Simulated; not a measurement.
## As (R-3m, 2 atoms in the cell) under biaxial strain in the (0001) plane, that of a and b

Aim: how do the optical modes of As (R-3m, 2 atoms in the cell) shift and split under this strain?

Program: an electronic-structure code. Level of theory: DFT PBEsol, scalar-relativistic, plane waves, PAW; PAW set soft_1. Results are calculated unless marked as measured.

The database entry behind the starting cell differs from later determinations by our own check (old inner coordinate), so it need not match the best structure at ambient conditions.

## Step 1: Starting point

Symmetry: R-3m, No. 166, trigonal system. Conventional cell: a = 3.762 Å, b = 3.762 Å, c = 10.542 Å, α = 90.00°, β = 90.00°, γ = 120.00°. Nearest to As lie 3 As at 2.51 Å.

Structure file:

```cif
data_structure
_symmetry_space_group_name_H-M 'P 1'
_symmetry_Int_Tables_number 1
_cell_length_a 4.1310
_cell_length_b 4.1310
_cell_length_c 4.1310
_cell_angle_alpha 54.167
_cell_angle_beta 54.167
_cell_angle_gamma 54.167
_cell_volume 43.06
loop_
_atom_site_label
_atom_site_type_symbol
_atom_site_fract_x
_atom_site_fract_y
_atom_site_fract_z
_atom_site_occupancy
As1 As 0.77400 0.77400 0.77400 1
As2 As 0.22600 0.22600 0.22600 1
```

## Step 2: Relaxation

Harmonic phonons are second derivatives at a point where the forces vanish, and they are wanted at zero stress, so atoms and cell are relaxed first.

Input file input.yaml:

```yaml
crystal:
  lattice:
    - [1.8807968987, 1.0858785957, 3.5140619945]
    - [-1.8807968987, 1.0858785957, 3.5140619945]
    - [0.0, -2.1717571915, 3.5140619945]
  atoms:
    - { symbol: As, position: [0.774, 0.774, 0.774] }
    - { symbol: As, position: [0.226, 0.226, 0.226] }
kpoints:
  mp_grid: { grid: [15, 15, 15] }
hamiltonian:
  xc: pbesol
  pseudopotentials: { kind: paw, paw: { folder: soft_1 }, xc_functional: pbe }
scf:
  occupations: { method: gaussian, width: 0.1 }
output:
  forces: true
  stress: true
  eigenvalues: true
relax:
  adjacent_minimum: "off"
  f_tol: 0.005
  max_steps: 80
  cell: { stress_tol: 0.05 }
```

Launch:

```bash
> dft run input.yaml --threads 4 --pin off --max-ram 10240MiB --backend cpu --events-out ev --progress --plain --runs-dir out
```

Numbers of over 12 decimals in the logs are rounded to 6 here.

Log:

```text
Engine: dft, x86_64-unknown-linux-gnu
Pseudopotentials: kind: paw
Pseudopotential: As, paw, valence charge 15, recommended cutoff 420 eV (normal), soft_1/As.paw
Functional definition: PBEsol
  exchange = pbesol_x
  correlation = pbesol_c
Crystal: 2 atoms, lattice volume = 43.061 Å³
Basis set: ecut = 420 eV, 845 PW (Γ), exchange–correlation on 60×60×60 points (8 copies of the dense FFT grid, shifted against one another)
Bands: 19, of which v1, the nominal top of the filled ones, is band 15 counted from 1 (14 counted from 0)
Symmetry: 12 space group operations
Space group: R-3m (ITA 166), of the structure as read, at distance tolerance 3.5e-5 Å
k-points: 344 of 3375
Non-local potential: As, projectors of the file, l = 0: 2, l = 1: 2, l = 2: 3, l = 3: 1
PAW form: soft (Blöchl's): semilocal exchange-correlation on the pseudo side does not see the compensation charge
PAW frozen core: As, regenerated for the run's functional, and the local potential with it (the file was generated under x = pbe(κ = 0.804, μ = 0.219515), c = pbe(β = 0.066725))
PAW one-centre angular grid: As, 590 points (default); XC on 64 Gauss nodes
Initial density: superposition of atomic densities (chi_scale 0.1, normalization cell)
Initial wavefunctions: pseudopotential atomic-orbital guess
Functional: x = pbesol(κ = 0.804, μ = 0.123457), c = pbesol(β = 0.046)
SCF iter   1: F=—  HF=-9626.060196 eV  |F-HF|=—  |Δ(HF+E_count)|=         —  Δρ=2.39e-2  dr2=1.56e-1  ethr=3.10e-3  ⟨swp⟩=5.2  Hψ=30736  notcnv=0
preconditioner: auto → Kerker (q_TF=auto, 2.569 Å⁻¹)  [metal: Δε(μ)=0.026 eV  Ē_g=10.260 eV  σ=0.100 eV  W_gap=0.15  n_scr=14 (ndim 8)  ℏωp=17.9 eV  f_vac=0.000  D(μ)=0.17/eV (n_scr^D=0)]
SCF iter   2: F=—  HF=-9626.047940 eV  |F-HF|=—  |Δ(HF+E_count)|=   1.23e-2  Δρ=1.51e-2  dr2=6.70e-2  ethr=5.20e-4  ⟨swp⟩=2.0  Hψ=10119  notcnv=0
SCF iter   3: F=—  HF=-9626.038177 eV  |F-HF|=—  |Δ(HF+E_count)|=   9.76e-3  Δρ=1.83e-3  dr2=1.88e-3  ethr=2.23e-4  ⟨swp⟩=2.0  Hψ=7901  notcnv=0
SCF iter   4: F=—  HF=-9626.038526 eV  |F-HF|=—  |Δ(HF+E_count)|=   3.49e-4  Δρ=7.04e-4  dr2=2.22e-4  ethr=6.28e-6  ⟨swp⟩=2.0  Hψ=11698  notcnv=0
SCF iter   5: F=—  HF=-9626.038285 eV  |F-HF|=—  |Δ(HF+E_count)|=   2.41e-4  Δρ=3.54e-4  dr2=5.96e-5  ethr=7.41e-7  ⟨swp⟩=2.0  Hψ=11458  notcnv=0
SCF iter   6: F=—  HF=-9626.038322 eV  |F-HF|=—  |Δ(HF+E_count)|=   3.66e-5  Δρ=1.01e-4  dr2=4.07e-6  ethr=1.99e-7  ⟨swp⟩=2.2  Hψ=11418  notcnv=0
SCF iter   7: F=—  HF=-9626.038321 eV  |F-HF|=—  |Δ(HF+E_count)|=   8.07e-7  Δρ=2.63e-5  dr2=1.29e-7  ethr=1.36e-8  ⟨swp⟩=2.0  Hψ=11700  notcnv=0
SCF iter   8: F=-9626.038321 eV  HF=-9626.038321 eV  |F-HF|=4.21e-9  |Δ(HF+E_count)|=   1.34e-7  Δρ=5.84e-6  dr2=1.21e-8  ethr=3.33e-10  ⟨swp⟩=5.0  Hψ=29860  notcnv=0
SCF 1 converged in 8 iterations: F = -9626.038321 eV  dr2 = 1.21e-8
  greatest PAW one-centre occupation: 0.999 electrons in one spin orbital (limit 2), on the As atom at site 1 (counted from 0), in its partial waves of l = 2
relax step   1: F+E_penalty+E_count = -9626.03832105 eV  Δ(F+E_penalty+E_count) = +0.000e0 eV  max|allowed force component| = 3.683e-1 eV/Å  Δτ_max = 0.0000 Å  P = +0.383 GPa  Ω = 43.061 Å³  (8 SCF iters, dr2 threshold 1.00e-7 eV, accepted)
Crystal: 2 atoms, lattice volume = 41.253 Å³
Basis set: ecut = 420 eV, 809 PW (Γ), exchange–correlation on 60×60×60 points (8 copies of the dense FFT grid, shifted against one another)
Initial density: handed on by an earlier stage of this run
Initial wavefunctions: those handed on with the density
iter 1 solved again at ethr=1.40e-5 eV; its pass at ethr=3.10e-3 eV (dr2=4.19e-3 eV) is discarded
SCF iter   1: F=—  HF=-9626.047562 eV  |F-HF|=—  |Δ(HF+E_count)|=         —  Δρ=4.23e-3  dr2=4.18e-3  ethr=1.40e-5  ⟨swp⟩=2.1  Hψ=41152  notcnv=0
preconditioner: auto → Kerker (q_TF=auto, 2.587 Å⁻¹)  [metal: Δε(μ)=0.020 eV  Ē_g=10.332 eV  σ=0.100 eV  W_gap=0.11  n_scr=14 (ndim 8)  ℏωp=18.3 eV  f_vac=0.001  D(μ)=0.26/eV (n_scr^D=0)]
SCF iter   2: F=—  HF=-9626.046765 eV  |F-HF|=—  |Δ(HF+E_count)|=   7.97e-4  Δρ=2.34e-3  dr2=1.48e-3  ethr=1.39e-5  ⟨swp⟩=1.0  Hψ=6537  notcnv=0
SCF iter   3: F=—  HF=-9626.046455 eV  |F-HF|=—  |Δ(HF+E_count)|=   3.10e-4  Δρ=4.37e-4  dr2=5.54e-5  ethr=4.93e-6  ⟨swp⟩=2.6  Hψ=11782  notcnv=0
SCF iter   4: F=—  HF=-9626.046447 eV  |F-HF|=—  |Δ(HF+E_count)|=   7.82e-6  Δρ=2.03e-4  dr2=1.51e-5  ethr=1.85e-7  ⟨swp⟩=2.0  Hψ=11698  notcnv=0
SCF iter   5: F=—  HF=-9626.046442 eV  |F-HF|=—  |Δ(HF+E_count)|=   4.68e-6  Δρ=6.67e-5  dr2=2.64e-6  ethr=5.04e-8  ⟨swp⟩=2.0  Hψ=9976  notcnv=0
SCF iter   6: F=—  HF=-9626.046442 eV  |F-HF|=—  |Δ(HF+E_count)|=   2.70e-7  Δρ=2.63e-5  dr2=4.39e-7  ethr=8.80e-9  ⟨swp⟩=2.0  Hψ=8103  notcnv=0
SCF iter   7: F=-9626.046442 eV  HF=-9626.046442 eV  |F-HF|=4.75e-9  |Δ(HF+E_count)|=   2.69e-8  Δρ=7.96e-6  dr2=2.28e-8  ethr=6.67e-10  ⟨swp⟩=5.0  Hψ=30293  notcnv=0
SCF 2 converged in 7 iterations: F = -9626.046442 eV  dr2 = 2.28e-8
relax step   2: F+E_penalty+E_count = -9626.04644249 eV  Δ(F+E_penalty+E_count) = -8.121e-3 eV  max|allowed force component| = 1.707e-1 eV/Å  Δτ_max = 0.0557 Å  P = +0.786 GPa  Ω = 41.253 Å³  energy of the carried Pulay correction = +3.361e-4 eV  (7 SCF iters, dr2 threshold 2.00e-7 eV, accepted)
Crystal: 2 atoms, lattice volume = 42.015 Å³
Basis set: ecut = 420 eV, 821 PW (Γ), exchange–correlation on 60×60×60 points (8 copies of the dense FFT grid, shifted against one another)
iter 1 solved again at ethr=9.45e-7 eV; its pass at ethr=3.10e-3 eV (dr2=2.84e-4 eV) is discarded
SCF iter   1: F=—  HF=-9626.055269 eV  |F-HF|=—  |Δ(HF+E_count)|=         —  Δρ=9.64e-4  dr2=3.15e-4  ethr=9.45e-7  ⟨swp⟩=2.0  Hψ=43831  notcnv=0
preconditioner: auto → Kerker (q_TF=auto, 2.579 Å⁻¹)  [metal: Δε(μ)=0.022 eV  Ē_g=10.256 eV  σ=0.100 eV  W_gap=0.12  n_scr=14 (ndim 8)  ℏωp=18.1 eV  f_vac=0.002  D(μ)=0.12/eV (n_scr^D=0)]
SCF iter   2: F=—  HF=-9626.055243 eV  |F-HF|=—  |Δ(HF+E_count)|=   2.66e-5  Δρ=5.88e-4  dr2=1.45e-4  ethr=9.45e-7  ⟨swp⟩=1.0  Hψ=6536  notcnv=0
SCF iter   3: F=—  HF=-9626.055229 eV  |F-HF|=—  |Δ(HF+E_count)|=   1.32e-5  Δρ=1.30e-4  dr2=5.95e-6  ethr=4.85e-7  ⟨swp⟩=2.0  Hψ=8195  notcnv=0
SCF iter   4: F=—  HF=-9626.055230 eV  |F-HF|=—  |Δ(HF+E_count)|=   9.80e-7  Δρ=6.08e-5  dr2=1.44e-6  ethr=1.98e-8  ⟨swp⟩=2.0  Hψ=11697  notcnv=0
SCF iter   5: F=-9626.055230 eV  HF=-9626.055230 eV  |F-HF|=1.04e-8  |Δ(HF+E_count)|=   1.02e-8  Δρ=1.96e-5  dr2=1.48e-7  ethr=6.67e-10  ⟨swp⟩=3.4  Hψ=30469  notcnv=0
SCF 3 converged in 5 iterations: F = -9626.055230 eV  dr2 = 1.48e-7
relax step   3: F+E_penalty+E_count = -9626.05523043 eV  Δ(F+E_penalty+E_count) = -8.788e-3 eV  max|allowed force component| = 6.961e-2 eV/Å  Δτ_max = 0.0128 Å  P = -0.289 GPa  Ω = 42.015 Å³  energy of the carried Pulay correction = +1.927e-4 eV  (5 SCF iters, dr2 threshold 2.00e-7 eV, accepted)
[...]
relax step   4: F+E_penalty+E_count = -9626.05648843 eV  Δ(F+E_penalty+E_count) = -1.258e-3 eV  max|allowed force component| = 8.954e-3 eV/Å  Δτ_max = 0.0006 Å  P = -0.120 GPa  Ω = 41.829 Å³  energy of the carried Pulay correction = +2.274e-4 eV  (5 SCF iters, dr2 threshold 2.00e-7 eV, accepted)
[...]
relax step   5: F+E_penalty+E_count = -9626.05656260 eV  Δ(F+E_penalty+E_count) = -7.417e-5 eV  max|allowed force component| = 2.149e-3 eV/Å  Δτ_max = 0.0017 Å  P = +0.005 GPa  Ω = 41.718 Å³  energy of the carried Pulay correction = +2.482e-4 eV  (4 SCF iters, dr2 threshold 4.69e-8 eV, accepted)
Basis set: ecut = 420 eV, 821 PW (Γ), exchange–correlation on 54×54×54 points (8 copies of the dense FFT grid, shifted against one another)
Initial wavefunctions: pseudopotential atomic-orbital guess (no wavefunctions were taken with the density)
iter 1 solved again at ethr=2.72e-8 eV; its pass at ethr=3.10e-3 eV (dr2=8.15e-6 eV) is discarded
SCF iter   1: F=—  HF=-9626.056373 eV  |F-HF|=—  |Δ(HF+E_count)|=         —  Δρ=4.11e-5  dr2=1.44e-7  ethr=2.72e-8  ⟨swp⟩=2.5  Hψ=46507  notcnv=0
preconditioner: auto → Kerker (q_TF=auto, 2.582 Å⁻¹)  [metal: Δε(μ)=0.033 eV  Ē_g=10.295 eV  σ=0.100 eV  W_gap=0.18  n_scr=14 (ndim 8)  ℏωp=18.2 eV  f_vac=0.001  D(μ)=0.12/eV (n_scr^D=0)]
SCF iter   2: F=—  HF=-9626.056374 eV  |F-HF|=—  |Δ(HF+E_count)|=   6.32e-7  Δρ=2.33e-5  dr2=6.01e-8  ethr=4.81e-10  ⟨swp⟩=2.3  Hψ=11000  notcnv=0
SCF iter   3: F=—  HF=-9626.056374 eV  |F-HF|=—  |Δ(HF+E_count)|=   1.06e-7  Δρ=4.62e-6  dr2=5.08e-9  ethr=2.00e-10  ⟨swp⟩=2.1  Hψ=9061  notcnv=0
SCF iter   4: F=—  HF=-9626.056374 eV  |F-HF|=—  |Δ(HF+E_count)|=  2.36e-10  Δρ=1.63e-6  dr2=9.82e-10  ethr=1.69e-11  ⟨swp⟩=2.0  Hψ=10196  notcnv=0
SCF iter   5: F=—  HF=-9626.056374 eV  |F-HF|=—  |Δ(HF+E_count)|=  5.91e-10  Δρ=3.89e-7  dr2=9.70e-11  ethr=3.27e-12  ⟨swp⟩=3.0  Hψ=11853  notcnv=0
SCF iter   6: F=-9626.056374 eV  HF=-9626.056374 eV  |F-HF|=3.64e-12  |Δ(HF+E_count)|=  3.09e-11  Δρ=1.11e-7  dr2=7.07e-12  ethr=1.00e-12  ⟨swp⟩=5.4  Hψ=28020  notcnv=0
SCF 6 converged in 6 iterations: F = -9626.056374 eV  dr2 = 7.07e-12
relax step   6: F+E_penalty+E_count = -9626.05637379 eV  Δ(F+E_penalty+E_count) = +1.888e-4 eV  max|allowed force component| = 2.257e-3 eV/Å  Δτ_max = 0.0000 Å  P = +0.001 GPa  Ω = 41.718 Å³  stress off target by 1.41e-3 GPa  SCF on the basis re-selected at this cell (its energy is not comparable with the rows above)  (6 SCF iters)
basis re-selected at this cell: Δ(F+E_penalty+E_count) = +1.888e-4 eV, ΔP = -0.004 GPa vs the last step (what re-selecting the basis moved, of the pressure what is left beyond the Pulay correction that the steps carried, after the strain that the cell walked since its last selection, with what the two solves' SCF thresholds leave and, on support functions, any second-order correction that the steps lacked; it is no measure of the basis error at this ecutwfc). The dense FFT grid was sized anew with the basis: this SCF ran on 27×27×27 points, the steps before it on 30×30×30, so part of this shift can come from that change (see relax.cell in the input reference). [rest of the remark cut]
SCF converged after 6 iterations
Free energy (F): -9626.056374 eV
Harris-Foulkes:  -9626.056374 eV  (|F-HF|=3.64e-12)
Internal energy: -9626.055776 eV  (E = F + TS)
E sigma→0 (E₀):  -9626.056075 eV
Entropy (-TS):   -0.000598 eV (-0.299 meV/atom)
Fermi energy:    10.534610 eV
--- Per-component energies (eV) ---
  E_band       = -474.003207
  E_kinetic    = 193.552569
  E_local      = -3781.530207  (includes V_loc(G=0)·N_el)
  E_nonlocal   = -783.117522
  E_hartree    = 2135.596742
  E_xc         = -139.701603
  E_vxc        = -147.062450  (∫ρ·V_xc dr)
  E_paw        = -3942.470579  (= ΣΔE_a)
  E_vpaw       = -227.038995  (= ΣTr[D̂ρ^β])
  E_aug_tail   = -0.000010  (compensation charges beyond the density's cutoff)
  E_ewald      = -3310.318026
  E_core_change = 1.932860  (= ΣΔE_core)
  E_smearing   = -0.000598  (= −TS)
  E_closure    = -0.000000  (closes the sum)
  Σ components = -9626.056374   (vs F -9626.056374, Δ=0.00e0)
--- Forces (eV/Å), atoms counted from 1 ---
  atom   1  As     0.00000000     0.00000000    -0.00225674
  atom   2  As     0.00000000    -0.00000000     0.00225674
  max |Σ_I F_I| component: 1.16e-18 eV/Å
--- Stress (GPa, compression-positive) ---
        0.001412      -0.000000      -0.000000
       -0.000000       0.001412       0.000000
       -0.000000       0.000000      -0.000758
  P = ⅓ Tr σ = 0.0007 GPa (0.007 kbar)
--- Band table (eV; the first three rows and the last of 344) ---
  k-point 0: bands = [... 11 lower, 4.9530, 8.1506, 8.4651, 8.4651, 12.6268, 13.6546, 13.6546, 17.0219]
  k-point 1: bands = [... 11 lower, 4.6931, 8.1764, 8.4343, 8.5111, 12.6858, 13.5071, 13.5569, 16.6585]
  k-point 2: bands = [... 11 lower, 4.0247, 8.1434, 8.3525, 8.7071, 12.6724, 13.1655, 13.2572, 16.1806]
  k-point 343: bands = [... 11 lower, 0.1856, 7.9278, 8.6271, 10.2052, 10.9038, 11.1577, 12.7596, 18.6819]
--- Relaxed structure (5 steps of the walk, 5 accepted, 1 SCFs on fresh bases) ---
  F+E_penalty+E_count = -9626.05637379 eV   max|allowed force component| = 2.257e-3 eV/Å   (the final SCF, on the basis selected at the relaxed cell)
  cell:  # Å, volume = 41.7185 Å³
    - [1.891004, 1.091772, 3.367852]
    - [-1.891004, 1.091772, 3.367852]
    - [0, -2.183543, 3.367852]
  atoms:
    - { symbol: As, position: [0.769824, 0.769824, 0.769824] }
    - { symbol: As, position: [0.230176, 0.230176, 0.230176] }
```

It took 49 s on 4 threads of Intel Xeon at 2.50GHz (Skylake/Cascade Lake), shared host; peak memory 0.58 GiB; 3 min of CPU time.

Relaxation path:

| step | energy less that of the first step (eV) | largest force component (eV/Å) | pressure (GPa) | volume (Å³) |
| --- | --- | --- | --- | --- |
| 1 | 0.0000 | 0.3683 | 0.38 | 43.06 |
| 2 | -0.0081 | 0.1707 | 0.79 | 41.25 |
| 3 | -0.0169 | 0.0696 | -0.29 | 42.02 |
| 4 | -0.0182 | 0.0090 | -0.12 | 41.83 |
| 5 | -0.0182 | 0.0021 | 0.00 | 41.72 |
| 6* | -0.0181 | 0.0023 | 0.00 | 41.72 |

Relaxation steps marked * repeat the geometry before them on a plane-wave basis chosen anew for their cell, so energy and pressure can jump there.

The run keeps the 12 symmetry operations that it works with, so distortions that break them were not tested.

| conventional cell, symmetrised | before | after | change |
| --- | --- | --- | --- |
| a (Å) | 3.762 | 3.782 | +0.5 % |
| b (Å) | 3.762 | 3.782 | +0.5 % |
| c (Å) | 10.542 | 10.104 | -4.2 % |
| volume (Å³/atom) | 21.53 | 20.86 | -3.1 % |

The atoms that moved most (Å, as changes of fractional coordinates times the final cell):

| atom | dx | dy | dz | length |
| --- | --- | --- | --- | --- |
| As1 | 0.000 | 0.000 | -0.042 | 0.042 |
| As2 | 0.000 | 0.000 | 0.042 | 0.042 |

Final coordinates:

```xyz
2
Lattice="1.8910 1.0918 3.3679 -1.8910 1.0918 3.3679 0.0000 -2.1835 3.3679" Properties=species:S:1:pos:R:3 pbc="T T T"
As    0.0000    0.0000    7.7780
As    0.0000    0.0000    2.3256
```

Numbers from this step:

| Quantity | Value |
| --- | --- |
| pressure | 6.89e-4 GPa |
| volume per atom | 20.86 Å³ |
| gap on the k-mesh | 0 eV |

In this step the volume went from 21.53 to 20.86 Å³/atom.

## Step 3: Tight relaxation

Phonons need small forces and stress, so the relaxation is finished with tight tolerances on 15×15×15 k points.

input.yaml, the sections that differ from step 2:

```yaml
crystal:
  lattice:
    - [1.8910039289, 1.0917716274, 3.3678516564]
    - [-1.8910039289, 1.0917716274, 3.3678516564]
    - [0.0, -2.1835432548, 3.3678516564]
  atoms:
    - { symbol: As, position: [0.7698241178, 0.7698241178, 0.7698241178] }
    - { symbol: As, position: [0.2301758822, 0.2301758822, 0.2301758822] }
scf:
  occupations: { method: methfessel_paxton, width: 0.2 }
relax:
  adjacent_minimum: "off"
  f_tol: 0.001
  max_steps: 60
  cell: { stress_tol: 0.01 }
# kpoints, hamiltonian, output: as in step 2
```

Log:

```text
[...]
Crystal: 2 atoms, lattice volume = 41.718 Å³
Basis set: ecut = 420 eV, 821 PW (Γ), exchange–correlation on 54×54×54 points (8 copies of the dense FFT grid, shifted against one another)
Bands: 19, of which v1, the nominal top of the filled ones, is band 15 counted from 1 (14 counted from 0)
Symmetry: 12 space group operations
[...]
k-points: 344 of 3375
[...]
k-point 343: bands = [... 11 lower, 0.1870, 7.9320, 8.6314, 10.2071, 10.9068, 11.1586, 12.7619, 18.6908]
--- Relaxed structure (2 steps of the walk, 2 accepted, 1 SCFs on fresh bases) ---
[...]
cell:  # Å, volume = 41.7054 Å³
    - [1.891111, 1.091833, 3.366416]
    - [-1.891111, 1.091833, 3.366416]
    - [0, -2.183667, 3.366416]
  atoms:
    - { symbol: As, position: [0.769787, 0.769787, 0.769787] }
    - { symbol: As, position: [0.230213, 0.230213, 0.230213] }
[key lines of the parts left out:]
SCF converged after 6 iterations
Free energy (F): -9626.055814 eV
Fermi energy:    10.536915 eV
P = ⅓ Tr σ = 0.0027 GPa (0.027 kbar)
```

The job ended after 24 s (4 threads; peak memory 0.57 GiB; 86 s of CPU time).

Little changed from the start: no atom moved by 0.005 Å and no cell edge by 0.1 %.

This step gave:

- pressure: 0.002749 GPa
- volume per atom: 20.85 Å³

The largest force component left is 0.18 meV/Å and the pressure is 0.003 GPa, within the tolerances set. The cell now holds 20.85 Å³/atom.

(Part 1 of 2 ends here.)

[Logs are printed without paths, hosts, clocks, repeated set-up lines and the standing remarks that a program may print on its own settings, such as how far it seeks lower states.]

[Hosts, paths, dates, database ids (printed as entryN), source tags and the programs' standing remarks are cut or masked in the printed files.]
